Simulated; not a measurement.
# One crystal, many levels of theory: Te2Pt (1T monolayer)

Which level of theory is worth its cost for the gap of Te2Pt (1T monolayer)?

Program: an electronic-structure code. Level of theory: density functionals, hybrids and G0W0, plane waves, PAW. Results are calculated unless marked as measured.

## Step 1: Starting point

The cell holds 3 atoms: 1 Pt and 2 Te. Cell: a = 3.930 Å, b = 3.930 Å, c = 28.800 Å, α = 90.0°, β = 90.0°, γ = 120.0°. Vacuum lies along c.

The structure was relaxed with PBEsol-D3(BJ). At the settings of the band run the largest force is still 0.05 eV/Å. The runs that relaxed it are not among those shown. Spin-orbit coupling is left out unless a step names it. The Coulomb interaction is cut off across the vacuum.

## Step 2: PBEsol on the 6×6×1 mesh

The cheap functional maps the bands first; the places of the edges decide which points the dearer methods must see.

This step: DFT, PBEsol, plane waves, PAW; PAW set soft_1.

input.yaml

```yaml
crystal:
  lattice:
    - [3.9298298494, 0.0, 0.0]
    - [-1.9649149247, 3.4033324822, 0.0]
    - [0.0, 0.0, 28.8]
  atoms:
    - { symbol: Pt, position: [0.0, 0.0, 0.5] }
    - { symbol: Te, position: [0.3333333333, 0.6666666667, 0.5483629656] }
    - { symbol: Te, position: [0.6666666667, 0.3333333333, 0.4516370344] }
  periodic: [true, true, false]
kpoints:
  mp_grid: { grid: [6, 6, 1] }
  band_path:
    path:
      - [0, 0, 0]
      - [0.5, 0, 0]
      - [0.3333333333333, 0.3333333333333, 0]
      - [0, 0, 0]
    npoints: 10
hamiltonian:
  xc: pbesol
  pseudopotentials: { kind: paw, paw: { folder: soft_1 }, xc_functional: pbe }
scf:
  occupations: { method: fermi_dirac, width: 0.02 }
  n_extra_bands: 5
output:
  eigenvalues: true
  forces: true
  stress: true
  write_density: true
  write_potential: true
  elf: true
  volumetric_format: npy
```

Launch:

```sh
> dft run input.yaml --threads 4 --pin off --max-ram 17510MiB --backend cpu --events-out ev --progress --plain --runs-dir out
```

Numbers of over 12 decimals in the logs are rounded to 6 here.

What it wrote:

```text
scf.n_extra_bands = 5 over 25 filled bands (N_el = 50.0): the run solves 30 bands
Engine: dft, aarch64-unknown-linux-gnu
Pseudopotentials: kind: paw
Pseudopotential: Pt, paw, valence charge 18, recommended cutoff 420 eV (normal), soft_1/Pt.paw
Pseudopotential: Te, paw, valence charge 16, recommended cutoff 420 eV (normal), soft_1/Te.paw
Functional definition: PBEsol
  exchange = pbesol_x
  correlation = pbesol_c
Crystal: 3 atoms, lattice volume = 385.186 Å³
Basis set: ecut = 420 eV, 7609 PW (Γ), exchange–correlation on 54×54×400 points (8 copies of the dense FFT grid, shifted against one another)
Bands: 30, of which v1, the nominal top of the filled ones, is band 25 counted from 1 (24 counted from 0)
Symmetry: 12 space group operations
Space group: P-3m1 (ITA 164), of the structure as read, at distance tolerance 7.3e-5 Å
k-points: 7 of 36
Non-local potential: Pt, projectors of the file, l = 0: 3, l = 1: 2, l = 2: 2, l = 3: 1
Non-local potential: Te, projectors of the file, l = 0: 2, l = 1: 2, l = 2: 2, l = 3: 1
PAW form: soft (Blöchl's): semilocal exchange-correlation on the pseudo side does not see the compensation charge
PAW frozen core: Pt, regenerated for the run's functional, and the local potential with it (the file was generated under x = pbe(κ = 0.804, μ = 0.219515), c = pbe(β = 0.066725))
PAW frozen core: Te, regenerated for the run's functional, and the local potential with it (the file was generated under x = pbe(κ = 0.804, μ = 0.219515), c = pbe(β = 0.066725))
PAW one-centre angular grid: Pt, 590 points (default); XC on 64 Gauss nodes
PAW one-centre angular grid: Te, 590 points (default); XC on 64 Gauss nodes
Initial density: superposition of atomic densities (neutral atoms: chi_scale 0, normalization atom)
Initial wavefunctions: pseudopotential atomic-orbital guess
Functional: x = pbesol(κ = 0.804, μ = 0.123457), c = pbesol(β = 0.046)
SCF iter   1: F=—  HF=-26190.066351 eV  |F-HF|=—  |Δ(HF+E_count)|=         —  Δρ=2.66e-2  dr2=2.53e0  ethr=3.10e-3  ⟨swp⟩=17.3  Hψ=1564  notcnv=0
preconditioner: auto → Resta (q_TF=auto, 1.941 Å⁻¹)  ε∞=2.1  [insulator: Δε(μ)=1.273 eV  Ē_g=8.527 eV  σ=0.020 eV  W_gap=1.00  n_scr=46 (ndim 8)  ℏωp=8.9 eV  f_vac=0.760  D(μ)=0.00/eV (n_scr^D=0)  ε∞_Penn≈2.1  vacuum switching on, ρ_ref=5.3e-3 e/Å³]
SCF iter   2: F=—  HF=-26189.825710 eV  |F-HF|=—  |Δ(HF+E_count)|=   2.41e-1  Δρ=1.39e-2  dr2=1.64e0  ethr=3.10e-3  ⟨swp⟩=4.0  Hψ=570  notcnv=0  defer=7
SCF iter   3: F=—  HF=-26189.532829 eV  |F-HF|=—  |Δ(HF+E_count)|=   2.93e-1  Δρ=6.89e-3  dr2=9.20e-2  ethr=3.10e-3  ⟨swp⟩=3.0  Hψ=361  notcnv=0  defer=2
SCF iter   4: F=—  HF=-26189.513398 eV  |F-HF|=—  |Δ(HF+E_count)|=   1.94e-2  Δρ=1.30e-3  dr2=4.32e-3  ethr=1.84e-4  ⟨swp⟩=3.4  Hψ=406  notcnv=0  defer=3
SCF iter   5: F=—  HF=-26189.513299 eV  |F-HF|=—  |Δ(HF+E_count)|=   9.88e-5  Δρ=2.65e-4  dr2=1.94e-4  ethr=8.64e-6  ⟨swp⟩=4.3  Hψ=544  notcnv=0  defer=3
SCF iter   6: F=—  HF=-26189.513342 eV  |F-HF|=—  |Δ(HF+E_count)|=   4.26e-5  Δρ=7.08e-5  dr2=2.74e-5  ethr=3.89e-7  ⟨swp⟩=3.9  Hψ=545  notcnv=0  defer=3
SCF iter   7: F=—  HF=-26189.513333 eV  |F-HF|=—  |Δ(HF+E_count)|=   9.16e-6  Δρ=1.28e-5  dr2=7.81e-7  ethr=5.48e-8  ⟨swp⟩=3.3  Hψ=425  notcnv=0  defer=3
SCF iter   8: F=-26189.513334 eV  HF=-26189.513334 eV  |F-HF|=2.37e-8  |Δ(HF+E_count)|=   9.31e-7  Δρ=2.61e-6  dr2=2.03e-8  ethr=2.00e-10  ⟨swp⟩=25.0  Hψ=2264  notcnv=0
SCF 1 converged in 8 iterations: F = -26189.513334 eV  dr2 = 2.03e-8
[...]
NSCF: frozen V_eff on 31 k-points
WARN: The output density's exchange-correlation potential varies sharply where the density is thin. Do not read a vacuum level from v_tot or v_xc, or from such a field of the output density. On a cell that repeats whose density bears no net charge and no dipole along the vacuum's axis use v_es (v_loc + v_h of the components); under efield.dipole_correction with no amplitude use v_es + v_field, which holds any externa [...]
SCF converged after 8 iterations
Free energy (F): -26189.513334 eV
Harris-Foulkes:  -26189.513334 eV  (|F-HF|=2.37e-8)
Internal energy: -26189.513334 eV  (E = F + TS)
E sigma→0 (E₀):  -26189.513334 eV
Fermi energy:    -4.247591 eV
--- Per-component energies (eV) ---
  E_band       = -1599.700693
  E_kinetic    = 943.787093
  E_local      = -103123.521916  (includes V_loc(G=0)·N_el)
  E_nonlocal   = 343.057731
  E_hartree    = 50913.060954
  E_xc         = -474.812816
  E_vxc        = -475.674709  (∫ρ·V_xc dr)
  E_paw        = -18533.506432  (= ΣΔE_a)
  E_vpaw       = -1113.467504  (= ΣTr[D̂ρ^β])
  E_aug_tail   = 0.001266  (compensation charges beyond the density's cutoff)
  E_ewald      = 43741.384133
  E_core_change = 1.036654  (= ΣΔE_core)
  E_smearing   = -0.000000  (= −TS)
  E_closure    = -0.000000  (closes the sum)
  Σ components = -26189.513334   (vs F -26189.513334, Δ=0.00e0)
--- Forces (eV/Å), atoms counted from 1 ---
  atom   1  Pt     0.00000000    -0.00000000     0.00000000
  atom   2  Te    -0.00000000     0.00000000     0.05303801
  atom   3  Te    -0.00000000     0.00000000    -0.05303801
  max |Σ_I F_I| component: 5.78e-19 eV/Å
--- 2D stress c σ (N/m, compression-positive) ---
        1.081074      -0.000000       0.000000
       -0.000000       1.081074       0.000000
        0.000000       0.000000       0.000000
  P = ½ c Tr σ = 1.0811 N/m
--- Band table (eV; the first three rows and the last of 7) ---
  k-point 0: bands = [... 21 lower, -6.8089, -5.5428, -4.6856, -4.6856, -2.2401, -2.2401, -0.8398 (-0.8408°), -0.7200, ... 1 higher]
  k-point 1: bands = [... 21 lower, -7.3015, -5.5247, -5.1351, -4.9987, -3.7463, -2.5884, -0.2405, -0.1250, ... 1 higher]
  k-point 2: bands = [... 21 lower, -7.7489, -6.8127, -6.0338, -5.8302, -3.5048, -2.6528, -1.3512, 0.5199, ... 1 higher]
  k-point 6: bands = [... 21 lower, -8.0420, -7.4836, -6.4959, -6.4959, -3.7171, -3.7171, -0.3516, 1.8436, ... 1 higher]
  ° read free of the cell's end (the report's vacuum.weakly_bound_levels)
```

Elapsed: 3.9 s, on 4 threads of Arm Neoverse V1, shared host; peak memory 0.68 GiB; 14 s of CPU time.

The column dr2 measures how far the density is from self-consistency, as an energy; F and HF (Harris–Foulkes) agree once it is small.

This step gave:

* filled bands: 25
* gap: 0.6119 eV
* valence top at: Γ
* conduction bottom at: k = (0.233, 0.233, 0.000)
* least direct gap: 1.164 eV
* cell height: 28.80 Å
* thickness between outer atoms: 2.786 Å
* ionisation potential (top face): 4.685 eV
* electron affinity (top face): 4.074 eV

The gap is indirect, with the least direct gap 0.55 eV higher.

## Step 3: PBEsol+SOC on the 6×6×1 mesh

The many-body steps leave out spin-orbit coupling, so its effect is taken from a two-component run, with twice the bands.

This step: DFT, PBEsol with spin-orbit coupling, plane waves, PAW; PAW set soft_1.

input.yaml, the sections that differ from step 2:

```yaml
kpoints:
  mp_grid: { grid: [6, 6, 1] }
  band_path:
    path:
      - [0.0, 0.0, 0.0]
      - [0.5, 0.0, 0.0]
      - [0.3333333333, 0.3333333333, 0.0]
      - [0.2333333333, 0.2333333333, 0.0]
      - [0.2, 0.0, 0.0]
    npoints: 1
hamiltonian:
  xc: pbesol
  pseudopotentials: { kind: paw_fr, paw: { folder: soft_1 }, xc_functional: pbe }
scf:
  occupations: { method: fermi_dirac, width: 0.02 }
  n_extra_bands: 10
magnetization:
  noncollinear: true
  spin_orbit: true
# crystal, output: as in step 2
```

What it wrote:

```text
[...]
non-collinear run that drives no moment, with spin-orbit: no starting moment large enough to seed its density (crystal.atoms[].spin), no starting occupations that ask for one, no magnetisation constraint and no magnetic field, so the semilocal B_xc is pinned to zero
Crystal: 3 atoms, lattice volume = 385.186 Å³
Basis set: ecut = 420 eV, 7609 PW (Γ), exchange–correlation on 54×54×400 points (8 copies of the dense FFT grid, shifted against one another)
Bands: 60, of which v1, the nominal top of the filled ones, is band 50 counted from 1 (49 counted from 0)
Symmetry: 12 space group operations + 12 with time reversal
[...]
k-points: 7 of 36
Projection manifold: j_resolved (fully-relativistic pseudo-atomic orbitals)
[...]
--- Forces (eV/Å), atoms counted from 1 ---
  atom   1  Pt     0.00000000     0.00000000     0.00000000
  atom   2  Te    -0.00000000    -0.00000000     0.05897392
  atom   3  Te     0.00000000     0.00000000    -0.05897392
  max |Σ_I F_I| component: 5.78e-28 eV/Å
--- 2D stress c σ (N/m, compression-positive) ---
        1.160530      -0.000000       0.000000
       -0.000000       1.160530       0.000000
        0.000000       0.000000       0.000000
  P = ½ c Tr σ = 1.1605 N/m
--- Band table (eV; the first three rows and the last of 7) ---
  k-point 0: bands = [... 46 lower, -4.8547, -4.8547, -4.2737, -4.2737, -2.3842, -2.3842, -2.1035, -2.1035, ... 6 higher]
  k-point 1: bands = [... 46 lower, -5.1426, -5.1426, -4.7623, -4.7623, -3.7279, -3.7279, -2.5930, -2.5930, ... 6 higher]
  k-point 2: bands = [... 46 lower, -6.2714, -6.2714, -5.5807, -5.5807, -3.5041, -3.5041, -2.6447, -2.6447, ... 6 higher]
  k-point 6: bands = [... 46 lower, -6.4665, -6.4665, -6.3901, -6.3901, -3.7458, -3.7458, -3.6768, -3.6768, ... 6 higher]
  ° read free of the cell's end (the report's vacuum.weakly_bound_levels)
[key lines of the parts left out:]
SCF converged after 8 iterations
Magnetization: |M| = 0.0000 μB,  M = (+0.0000, +0.0000, +0.0000) μB
Free energy (F): -26228.759385 eV
Fermi energy:    -4.050247 eV
```

Elapsed: 18 s, on 4 threads; peak memory 1.5 GiB; 67 s of CPU time.

Numbers from this step:

```yaml
gap: 0.2093 eV
valence_top_at: Γ
conduction_bottom_at: k = (0.233, 0.233, 0.000)
least_direct_gap: 0.9045 eV
cell_height: 28.80 Å
thickness_between_outer_atoms: 2.786 Å
ionisation_potential_top_face: 4.274 eV
electron_affinity_top_face: 4.064 eV
```

The gap stands −0.40 eV against PBEsol.

## Step 4: HSE06 on the 3×3×1 mesh

HSE06 mixes in a quarter of exact exchange at short range. Exchange couples all pairs of k points, which makes a full band path dear, so levels are read on the mesh and at chosen points.

This step: DFT, HSE06, plane waves, PAW; PAW set soft_1.

input.yaml

```yaml
crystal:
  lattice:
    - [3.9298298494, 0.0, 0.0]
    - [-1.9649149247, 3.4033324822, 0.0]
    - [0.0, 0.0, 28.8]
  atoms:
    - { symbol: Pt, position: [0.0, 0.0, 0.5] }
    - { symbol: Te, position: [0.3333333333, 0.6666666667, 0.5483629656] }
    - { symbol: Te, position: [0.6666666667, 0.3333333333, 0.4516370344] }
  periodic: [true, true, false]
kpoints:
  mp_grid: { grid: [3, 3, 1] }
  band_path:
    path:
      - [0.0, 0.0, 0.0]
      - [0.5, 0.0, 0.0]
      - [0.3333333333, 0.3333333333, 0.0]
      - [0.2333333333, 0.2333333333, 0.0]
      - [0.2, 0.0, 0.0]
    npoints: 1
hamiltonian:
  xc: hse06
  pseudopotentials: { kind: paw, paw: { folder: soft_1 } }
scf:
  occupations: { method: fixed }
  n_extra_bands: 5
output:
  eigenvalues: true
```

What it wrote:

```text
[...]
davidson cushion auto → on  (no smearing: the cushion is to keep the highest requested band from converging to the state above it; pin scf.eigensolver.cushion to override)
Crystal: 3 atoms, lattice volume = 385.186 Å³
Basis set: ecut = 420 eV, 7609 PW (Γ)
Bands: 30, of which v1, the nominal top of the filled ones, is band 25 counted from 1 (24 counted from 0)
Symmetry: 12 space group operations
[...]
k-points: 3 of 9
[...]
Internal energy: -26497.145177 eV  (E = F + TS)
E sigma→0 (E₀):  -26497.145177 eV
Fermi energy:    -4.798329 eV
[...]
--- Band table (eV) ---
  k-point 0: bands = [... 21 lower, -7.3975, -5.6585, -4.7983, -4.7983, -1.8447, -1.8447, -0.6125, -0.3862, ... 1 higher]
  k-point 1: bands = [... 21 lower, -8.4350, -7.3285, -6.3751, -6.0918, -3.1506, -2.2356, -0.7556, 0.8338, ... 1 higher]
  k-point 2: bands = [... 21 lower, -9.0273, -7.8347, -7.0787, -7.0787, -3.3492, -3.3492, 0.3009, 2.3285, ... 1 higher]
  the weakly bound empty levels are not read free of the cell's end (exact_exchange)
[key lines of the parts left out:]
Free energy (F): -26497.145177 eV
```

Wall time 50 s (4 threads); peak memory 2.4 GiB; 3 min of CPU time.

This step gave:

```
gap                             : 1.032 eV
valence top at                  : Γ
conduction bottom at            : k = (0.233, 0.233, 0.000)
least direct gap                : 1.625 eV
ionisation potential (top face) : 4.798 eV
electron affinity (top face)    : 3.767 eV
```

The gap stands +0.42 eV against PBEsol.

(Continued in part 2 of 2.)

[Paths, hosts, dates, memory and timing lines, banners, echoed tables and standing remarks are left out of the program output.]

[Logs are printed without paths, hosts, clocks, repeated set-up lines and the standing remarks that a program may print on its own settings, such as how far it seeks lower states.]

[Runs of the session that timed out or met a known fault of the program may be left out.]

[Cells called generated may have been cut or substituted from an entry of the Crystallography Open Database or the Materials Project.]

[Hosts, paths, dates, database ids (printed as entryN), source tags and the programs' standing remarks are cut or masked in the printed files.]
